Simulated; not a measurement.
# BiAs (model cell, started as NiAs type), mode at Γ of 113.2i cm⁻¹, pattern of space group no. 186: energy from the parent against largest atomic shift, fitted and tested on a withheld row

System: BiAs (model cell, started as NiAs type), mode at Γ of 113.2i cm⁻¹, pattern of space group no. 186, 2 Bi and 2 As in the cell. Cell as run: a = 4.177, b = 4.177, c = 7.414 Å, angles 90.0, 90.0, 120.0°, 4 atoms. From the study “What BiAs (model cell, started as NiAs type) distorts into”.

Method: DFT PBE, scalar-relativistic, plane waves, PAW. Settings shared by all rows: cutoff 420 eV, 12×12×6 k-mesh, Methfessel-Paxton occupations, smearing width 0.2 eV. Each path keeps the symmetry of its pattern, so a lower phase may lie along a pattern not tried. The q mesh stands for a supercell only 8.4 Å across, so branches between the solved wavevectors are rough. Spin-orbit coupling is left out, which can matter for the heavy elements here. A phonon run warned that its eigensolver left some bands unconverged in a pass. The starting cell was built on a prototype and not taken from a measurement, so the phase need not exist.

Computed values, one withheld:

| largest atomic shift (Å) | energy from the parent (meV/atom) |
| --- | --- |
| 0 | 0.00 |
| 0.04 | -1.84 |
| 0.08 | -6.97 |
| 0.14 | -18.43 |
| 0.22 | -30.91 |
| 0.32 | -19.76 |
| 0.45 | ? |

**Question.** Fit the rows given and predict the energy from the parent at largest atomic shift = 0.45 Å.

**Law.** Measured from the parent, where it is zero, the energy is expanded in even powers of the amplitude, as for a mode whose two signs are alike. In symbols, E = c2 u² + c4 u⁴ + c6 u⁶, with energy from the parent in meV/atom.

**Fit.** Least squares on 5 rows gives c2 = -1169.75, c4 = 12257.2 and c6 = -26546.6.

| largest atomic shift (Å) | computed | fit | computed − fit |
| --- | --- | --- | --- |
| 0.04 | -1.84 | -1.840 | 0.000 |
| 0.08 | -6.97 | -6.991 | 0.021 |
| 0.14 | -18.43 | -18.418 | -0.012 |
| 0.22 | -30.91 | -30.913 | 0.003 |
| 0.32 | -19.76 | -19.761 | 0.001 |

The quadratic term is negative, so the parent is unstable along this mode; the fit's minimum lies at u = 0.243 Å, 31.8 meV/atom down.

**Prediction.** At largest atomic shift = 0.45 Å the law predicts 45.311 meV/atom. The computed value is 67.70 meV/atom, 22.389 above the prediction (49.4 % of it). The row lies beyond the fitted rows, so this is an extrapolation. The miss is 2000 times the rms residual of the fit, 0.011.

So the prediction fails: the law follows the fitted rows but not this one.

Wall times in the study that this comes from, which may hold more runs than are used here (PBE, BiAs, 4 atoms, cutoff 420 eV), all on 4 threads of Arm Neoverse V2, shared host:

| run | k-mesh | q-mesh | runs | wall time |
| --- | --- | --- | --- | --- |
| SCF | 6×6×4 | – | 1 | 1 s |
| cell relaxation | 12×12×6 | – | 2 | 7.9 to 27 s each |
| SCF | 12×12×6 | – | 8 | 3.4 to 7.3 s each |
| DFPT phonons | 12×12×6 | – | 1 | 1.8 min |
| DFPT phonons | 12×12×6 | 2×2×2 | 1 | 6.2 min |

[Hosts, paths, dates, database ids (printed as entryN), source tags and the programs' standing remarks are cut or masked in the printed files.]
